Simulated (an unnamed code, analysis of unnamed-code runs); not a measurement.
# N3V centre in diamond: zero-phonon line against experiment, part 2 of 3

How near does this set-up come to the measured zero-phonon line? Subject: N3V centre in diamond. Set-up: r2SCAN, 64-site cell, r2SCAN lattice, 500 eV, k: the zone centre alone. The model is a cell of 64 host atoms with 1 site emptied, N put on another atom's site, N put on another atom's site and N put on another atom's site. The excitation energy is a difference of total energies with one electron moved up within one spin channel. A meta-GGA costs about twice a GGA and mends lattice constants and part of the gap.

unnamed code; r2SCAN, 64-site cell, r2SCAN lattice, 500 eV, k: the zone centre alone.

So far, integral of the absolute spin density (μB): step 2 (relaxation, charge 0) 1.26.

## (3) Ground state

Both spins' levels are needed to pick the two between which the electron moves, so the ground state is solved with empty bands.

This step: plane-wave PAW DFT, r2SCAN; single point of a defect supercell.

The input, ground/input.yaml:

```yaml
crystal:
  lattice:
    - [7.12053983, 0.0, 0.0]
    - [0.0, 7.12053983, 0.0]
    - [0.0, 0.0, 7.12053983]
  atoms:
    - { symbol: C, position: [-0.000785248, -0.001305442, 0.249947678] }
    - { symbol: C, position: [-0.001177282, 0.249607532, -0.001333249] }
    - { symbol: C, position: [0.250119699, -0.001697575, -0.001346955] }
    - { symbol: "N", position: [0.240430669, 0.239915047, 0.238357621] }
    - { symbol: C, position: [0.127040697, 0.126530214, 0.369374847] }
    - { symbol: C, position: [0.125798079, 0.369201185, 0.125590094] }
    - { symbol: C, position: [0.369719967, 0.125281569, 0.125574569] }
    - { symbol: C, position: [0.00077072, 0.000247782, 0.749398819] }
    - { symbol: C, position: [0.003442252, 0.252447482, 0.497195664] }
    - { symbol: C, position: [0.25296741, 0.002932275, 0.49719866] }
    - { symbol: C, position: [0.252968674, 0.252443372, 0.746714554] }
    - { symbol: C, position: [0.125528613, 0.125013199, 0.87294791] }
    - { symbol: C, position: [0.127038752, 0.380261404, 0.623122055] }
    - { symbol: C, position: [0.380798577, 0.126523205, 0.623117719] }
    - { symbol: C, position: [0.375043315, 0.374522391, 0.875109636] }
    - { symbol: C, position: [0.00267653, 0.49696689, 0.252680245] }
    - { symbol: C, position: [7.6669e-05, 0.748957749, 0.000681251] }
    - { symbol: C, position: [0.25079868, 0.497536867, 0.001769669] }
    - { symbol: C, position: [0.250802002, 0.747876945, 0.25210342] }
    - { symbol: C, position: [0.125799601, 0.624055014, 0.380445053] }
    - { symbol: C, position: [0.124679841, 0.873215705, 0.125518806] }
    - { symbol: C, position: [0.375441298, 0.622840262, 0.126792612] }
    - { symbol: C, position: [0.375051581, 0.874533957, 0.375107794] }
    - { symbol: C, position: [-0.000791261, 0.499697876, 0.75094805] }
    - { symbol: C, position: [-0.001176198, 0.750978153, 0.5000364] }
    - { symbol: "N", position: [0.240426794, 0.511277029, 0.50973624] }
    - { symbol: C, position: [0.250119293, 0.750972517, 0.75134077] }
    - { symbol: C, position: [0.124677832, 0.624119241, 0.876426782] }
    - { symbol: C, position: [0.12553599, 0.876692709, 0.624630747] }
    - { symbol: C, position: [0.36971735, 0.624056177, 0.62435631] }
    - { symbol: C, position: [0.374886276, 0.874616939, 0.875009984] }
    - { symbol: C, position: [0.497480037, 0.002170847, 0.252669469] }
[... 8 lines left out ...]
    - { symbol: "N", position: [0.511820897, 0.239905292, 0.509758185] }
[... 14 lines left out ...]
    - { symbol: C, position: [0.497477393, 0.496953853, 0.747470499] }
    - { symbol: C, position: [0.498060258, 0.747878562, 0.499346872] }
    - { symbol: C, position: [0.748387677, 0.497548573, 0.499354154] }
    - { symbol: C, position: [0.749473776, 0.748967382, 0.750072809] }
    - { symbol: C, position: [0.624334697, 0.623803853, 0.873957554] }
    - { symbol: C, position: [0.62464644, 0.873221057, 0.625466487] }
    - { symbol: C, position: [0.873722662, 0.624124484, 0.625474428] }
    - { symbol: C, position: [0.874905827, 0.874394738, 0.875248833] }
basis:
  ecutwfc: 500
  xc_grid: 2
hamiltonian:
  xc: r2scan
kpoints:
  mp_grid: { grid: [1, 1, 1] }
magnetization:
  spin_polarized: true
  initial_magnetization: 1
  spin_locking: { lock_magnetization: hard }
scf:
  occupations: { method: fermi_dirac, width: 0.01 }
  max_iter: 120
  n_extra_bands: 20
  lower_state_search: "off"
output:
  forces: true
  eigenvalues: true
  eigenstates: { localisation: true }
checkpoint:
  read: "../relax.run"
  write: "../ground.run"
  compress: false
  write_wavefunctions: true
  write_every: 100000
```

The run is started by

```
dft run input.yaml --threads 2 --pin off --max-ram 3768MiB --backend cpu --events-out ev --progress --plain --runs-dir out
```

Numbers of over 12 decimals in the logs are rounded to 6 here.

The program printed:

```text
[...]
Warning: at least one further symmetry operation maps every atom of the structure, as the run holds it, onto an atom to within 3.20e-5 (fractional), and is not used: no operation is sought that the atoms, as the run holds them, miss by more than 2.00e-5, [...]
Warning: the band count 148 (scf.n_extra_bands) hosts the net moment |M| = 1.0000 μB (N_el = 255) but caps the reachable moment at 2·n_bands − N_el = 41.0000 μB, below the 191 bands that the automatic rule leaves for it — a moment growing past the seed, or [...]
[...]
Crystal: 63 atoms, lattice volume = 361.026 Å³
Basis set: ecut = 500 eV, 9093 PW (Γ), exchange–correlation on 108×108×108 points (8 copies of the dense FFT grid, shifted against one another)
Bands: 148, of which v1, the nominal top of the filled ones, is band 128 counted from 1 (127 counted from 0)
Symmetry: 1 space group operations
[...]
Fermi energy:    15.031753 (↑ 15.732363, ↓ 14.787004) eV
[...]
--- Forces (eV/Å), atoms counted from 1 ---
  atom   1  C      0.00014740    -0.00067801    -0.00039117
  atom   2  C      0.00300003    -0.00410632    -0.00117628
  [... 1 atom left out ...]
  atom   4  N     -0.00442019    -0.00582600    -0.00509895
  atom   5  C      0.00718813     0.00464826     0.00498852
  atom   6  C      0.00376926     0.00392050     0.00615931
  [... 6 atoms left out ...]
  atom  13  C      0.00678017    -0.00308282    -0.00680852
  atom  14  C     -0.00698061     0.00573712    -0.00384830
  [... 5 atoms left out ...]
  atom  20  C      0.00350907    -0.00688127    -0.00396073
  [... 5 atoms left out ...]
  atom  26  N     -0.00477160     0.00593172     0.00322833
  [... 3 atoms left out ...]
  atom  30  C      0.00373852    -0.00783155    -0.00322692
  [... 10 atoms left out ...]
  atom  41  N      0.00304142    -0.00593834    -0.00027137
  [... 6 atoms left out ...]
  atom  48  C     -0.00729224    -0.00691212     0.00797157
  [... 15 atoms left out ...]
  max |Σ_I F_I| component: 4.80e-3 eV/Å
--- Band table (eV) ---
[...]
[key lines of the parts left out:]
SCF converged after 2 iterations
Magnetization: 1.0000 μB (128.0000 up, 127.0000 down)
Free energy (F): -16237.569784 eV
```

Run time: 4.9 s. Hardware: 2 threads of Intel Xeon Gold 6455B (Sapphire Rapids), shared host; peak memory 0.77 GiB.

This step gave:

| Item | Value |
| --- | --- |
| free energy | -16237.5698 eV |
| total moment | 1 μB |
| integral of the absolute spin density | 1.260 μB |
| spin contamination | 0.007346 |

States next to the filling edge at the first k-point, on the run's own zero (eigenstates.tsv). The participation number counts the atoms that a state is spread over, of 63; bands count from 0.

```tsv
spin	band	energy (eV)	occupation	participation	largest share on	share
down	121	10.508	1.00	10.0	N4	0.18
down	122	11.909	1.00	15.9	N41	0.20
down	123	11.909	1.00	15.9	N26	0.21
down	124	12.577	1.00	56.3	C48	0.04
down	125	13.477	1.00	17.4	N4	0.20
down	126	13.477	1.00	17.4	N41	0.17
down	127	16.090	0.00	4.5	C48	0.46
down	128	17.547	0.00	52.6	C12	0.03
down	129	17.643	0.00	54.4	C13	0.03
down	130	17.644	0.00	54.4	C5	0.03
down	131	17.850	0.00	54.0	C63	0.03
up	122	11.862	1.00	15.1	N41	0.20
up	123	11.863	1.00	15.1	N26	0.22
up	124	12.206	1.00	25.6	C48	0.16
up	125	13.434	1.00	18.5	N4	0.19
up	126	13.435	1.00	18.5	N41	0.17
up	127	13.973	1.00	7.3	C48	0.35
up	128	17.491	0.00	52.5	C5	0.03
up	129	17.636	0.00	54.6	C13	0.03
up	130	17.637	0.00	54.6	C5	0.03
up	131	17.843	0.00	54.2	C63	0.03
up	132	17.843	0.00	54.2	C34	0.03
```

Under r2SCAN at the zone centre alone, the highest filled state is spin up, spread over 7 of 63 atoms, and the lowest empty one, 2.12 eV above it, is spin down, spread over 4 of 63 atoms.

The largest moments in the atoms' spheres: C48 0.34, C49 0.03, C50 0.03, C51 0.03, N4 0.02, N26 0.02 μB.

## (4) Excited state at the ground state's structure

One electron is moved to the upper level and held there by its overlap; at the ground state's structure the energy difference is the vertical absorption.

This step: plane-wave PAW DFT, r2SCAN; single point of a defect supercell.

excited/input.yaml, as its differences from ground/input.yaml of step 3:

```diff
@@ -61,4 +61,9 @@
 scf:
-  occupations: { method: fermi_dirac, width: 0.01 }
-  max_iter: 120
+  occupations:
+    method: fermi_dirac
+    width: 0.01
+    excite:
+      from: { channel: down, k: 0, band: v2, track: overlap }
+      to: { channel: down, k: 0, band: v1, track: overlap }
+  max_iter: 150
   n_extra_bands: 20
@@ -67,7 +72,5 @@
   forces: true
-  eigenvalues: true
-  eigenstates: { localisation: true }
 checkpoint:
-  read: "../relax.run"
-  write: "../ground.run"
+  read: "../ground.run"
+  write: "../excited.run"
   compress: false
```

The program printed:

```text
[...]
Crystal: 63 atoms, lattice volume = 361.026 Å³
Basis set: ecut = 500 eV, 9093 PW (Γ), exchange–correlation on 108×108×108 points (8 copies of the dense FFT grid, shifted against one another)
Bands: 148, of which v1, the nominal top of the filled ones, is band 128 counted from 1 (127 counted from 0)
Symmetry: 1 space group operations
[...]
k-points: 1
Excitation: hole v2 ↓ at k 0, (0, 0, 0); particle v1 ↓ at k 0, (0, 0, 0); 1.000000e0 electrons a cell; the bands as a deck names them, k counted from 0 among the points solved; in brackets its point in fractional reciprocal coordinates
[...]
--- Forces (eV/Å), atoms counted from 1 ---
  atom   1  C     -0.02082482    -0.02061794     0.53142745
  atom   2  C     -0.07691025    -0.01467761     0.34279833
  [... 1 atom left out ...]
  atom   4  N     -0.35661258    -0.35616511     0.40137927
  atom   5  C      0.04231536     0.03875195    -0.43349582
  atom   6  C      0.12763357     0.08546503    -0.16279270
  [... 6 atoms left out ...]
  atom  13  C      0.17508554    -0.12243063    -0.52413301
  atom  14  C     -0.12471415     0.17268151    -0.52085642
  [... 5 atoms left out ...]
  atom  20  C      0.36767065    -0.29806346    -0.91633975
  [... 5 atoms left out ...]
  atom  26  N     -0.43980811    -0.01959132     0.97997770
  [... 3 atoms left out ...]
  atom  30  C      0.35163601    -0.20023970    -0.59548904
  [... 10 atoms left out ...]
  atom  41  N     -0.02357487    -0.43917043     0.97621753
  [... 6 atoms left out ...]
  atom  48  C     -0.29305757    -0.29151852     0.87653917
  [... 15 atoms left out ...]
  max |Σ_I F_I| component: 1.59e-3 eV/Å
--- Band table (eV) ---
[...]
[key lines of the parts left out:]
Converged-ψ floor refinement (derivative, response, wavefunction or occupation consumer): ⟨swp⟩=1.5  Hψ=596  notcnv=0
SCF converged after 25 iterations
Magnetization: 1.0000 μB (128.0000 up, 127.0000 down)
Free energy (F): -16235.103268 eV
Fermi energy:    16.608600 (↑ 16.608815, ↓ 15.446016) eV  (of the remaining states, beside the excitation)
```

The job ended after 28 s (2 threads; peak memory 0.83 GiB).

Numbers from this step:

* free energy: -16235.1033 eV
* total moment: 1 μB
* integral of the absolute spin density: 1.172 μB
* spin contamination: 0.001963

For the integral of the absolute spin density, step 3 gave 1.26 μB; this run, with other occupations, gives 1.17 μB (-7 %).

## (5) Relaxation in the excited state

The zero-phonon line joins two minima, so the atoms are relaxed with the electron held in the upper level.

This step: plane-wave PAW DFT, r2SCAN; Delta-SCF with one electron moved between two levels, relaxation of all atoms.

excited_relax/input.yaml, as its differences from excited/input.yaml of step 4:

```diff
@@ -74,3 +74,3 @@
   read: "../ground.run"
-  write: "../excited.run"
+  write: "../excited_relax.run"
   compress: false
@@ -78 +78,5 @@
   write_every: 100000
+relax:
+  f_tol: 0.02
+  max_steps: 50
+  escape_saddle: false
```

The program printed:

```text
[...]
Crystal: 63 atoms, lattice volume = 361.026 Å³
Basis set: ecut = 500 eV, 9093 PW (Γ), exchange–correlation on 108×108×108 points (8 copies of the dense FFT grid, shifted against one another)
Bands: 148, of which v1, the nominal top of the filled ones, is band 128 counted from 1 (127 counted from 0)
Symmetry: 1 space group operations
[...]
k-points: 1
[...]
SCF iter  25: F=-16235.103268 eV  HF=-16235.103268 eV  |F-HF|=1.33e-10  |Δ(HF+E_count)|=  5.00e-10  Δρ=3.20e-7 (↑1.92e-7 ↓3.20e-7)  dr2=5.68e-10  dr2_τ=8.86e-12  dr2_m=4.78e-11  M=1.000 μB ∫|m|=1.171 μB  ethr=3.22e-12  ⟨swp⟩=1.0  Hψ=931  notcnv=0
[...]
SCF 1 converged in 25 iterations: F = -16235.103268 eV  dr2 = 5.68e-10
[...]
--- Relaxed structure (5 steps of the walk, 5 accepted, 0 SCFs on fresh bases) ---
  F+E_penalty+E_count = -16235.30847749 eV   max|allowed force component| = 1.326e-2 eV/Å
  atoms:
    - { symbol: C, position: [-0.000945, -0.001461, 0.251169] }
    - { symbol: C, position: [-0.001111, 0.249845, -0.000558] }
    [... 1 atom left out ...]
    - { symbol: N, position: [0.238623, 0.238108, 0.239571] }
    - { symbol: C, position: [0.126389, 0.125868, 0.368779] }
    - { symbol: C, position: [0.126451, 0.369181, 0.125776] }
    [... 6 atoms left out ...]
    - { symbol: C, position: [0.126840, 0.379539, 0.622755] }
    - { symbol: C, position: [0.380062, 0.126318, 0.622756] }
    [... 5 atoms left out ...]
    - { symbol: C, position: [0.127619, 0.622241, 0.378194] }
    [... 5 atoms left out ...]
    - { symbol: N, position: [0.237956, 0.511529, 0.513592] }
    [... 3 atoms left out ...]
    - { symbol: C, position: [0.370558, 0.623082, 0.622857] }
    [... 10 atoms left out ...]
    - { symbol: N, position: [0.512045, 0.237442, 0.513590] }
    [... 6 atoms left out ...]
    - { symbol: C, position: [0.509881, 0.509366, 0.241494] }
    [... 15 atoms left out ...]
[key lines of the parts left out:]
SCF converged after 6 iterations
Magnetization: 1.0000 μB (128.0000 up, 127.0000 down)
Free energy (F): -16235.308477 eV
```

Wall time 89 s (2 threads); peak memory 0.85 GiB; 2.8 min of CPU time.

Relaxation path:

```tsv
step	energy less that of the first step (eV)	largest force component (eV/Å)
1	0.0000	1.6360
2	-0.1731	0.4167
3	-0.2038	0.0848
4	-0.2052	0.0133
5	-0.2052	0.0133
```

The atoms that moved most (Å):

```tsv
atom	dx	dy	dz	length
C48	-0.020	-0.020	0.029	0.041
C52	-0.002	-0.002	-0.034	0.034
N26	-0.018	0.002	0.027	0.033
N41	0.002	-0.018	0.027	0.032
C22	0.030	-0.004	-0.004	0.030
C37	-0.004	0.030	-0.004	0.030
C20	0.013	-0.013	-0.016	0.024
C36	-0.013	0.013	-0.016	0.024
```

Neighbours of the ideal centre at the end:

```tsv
atom	distance (Å)
C48	1.656
N4	1.680
N26	1.694
N41	1.699
C20	2.491
C36	2.496
C52	2.496
C13	2.497
C30	2.497
C22	2.498
C14	2.500
C45	2.500
C37	2.500
C5	2.507
C6	2.507
C7	2.509
```

Read from the output:

```yaml
free_energy: -16235.3085 eV
total_moment: 1 μB
integral_of_the_absolute_spin_density: 1.176 μB
spin_contamination: 0.001934
```

The relaxation ends 3.3 meV an atom lower, with a largest force component of 0.013 eV/Å.

(Part 2 of 3 ends here.)

[Logs are printed without paths, hosts, clocks, repeated set-up lines and the standing remarks that a program may print on its own settings, such as how far it seeks lower states.]

[Hosts, paths, dates, database ids (printed as entryN), source tags and the programs' standing remarks are cut or masked in the printed files.]

[For some hosts the program warned that the k-mesh of the response run may be too coarse for force constants and the static dielectric constant; such warnings are not shown here.]
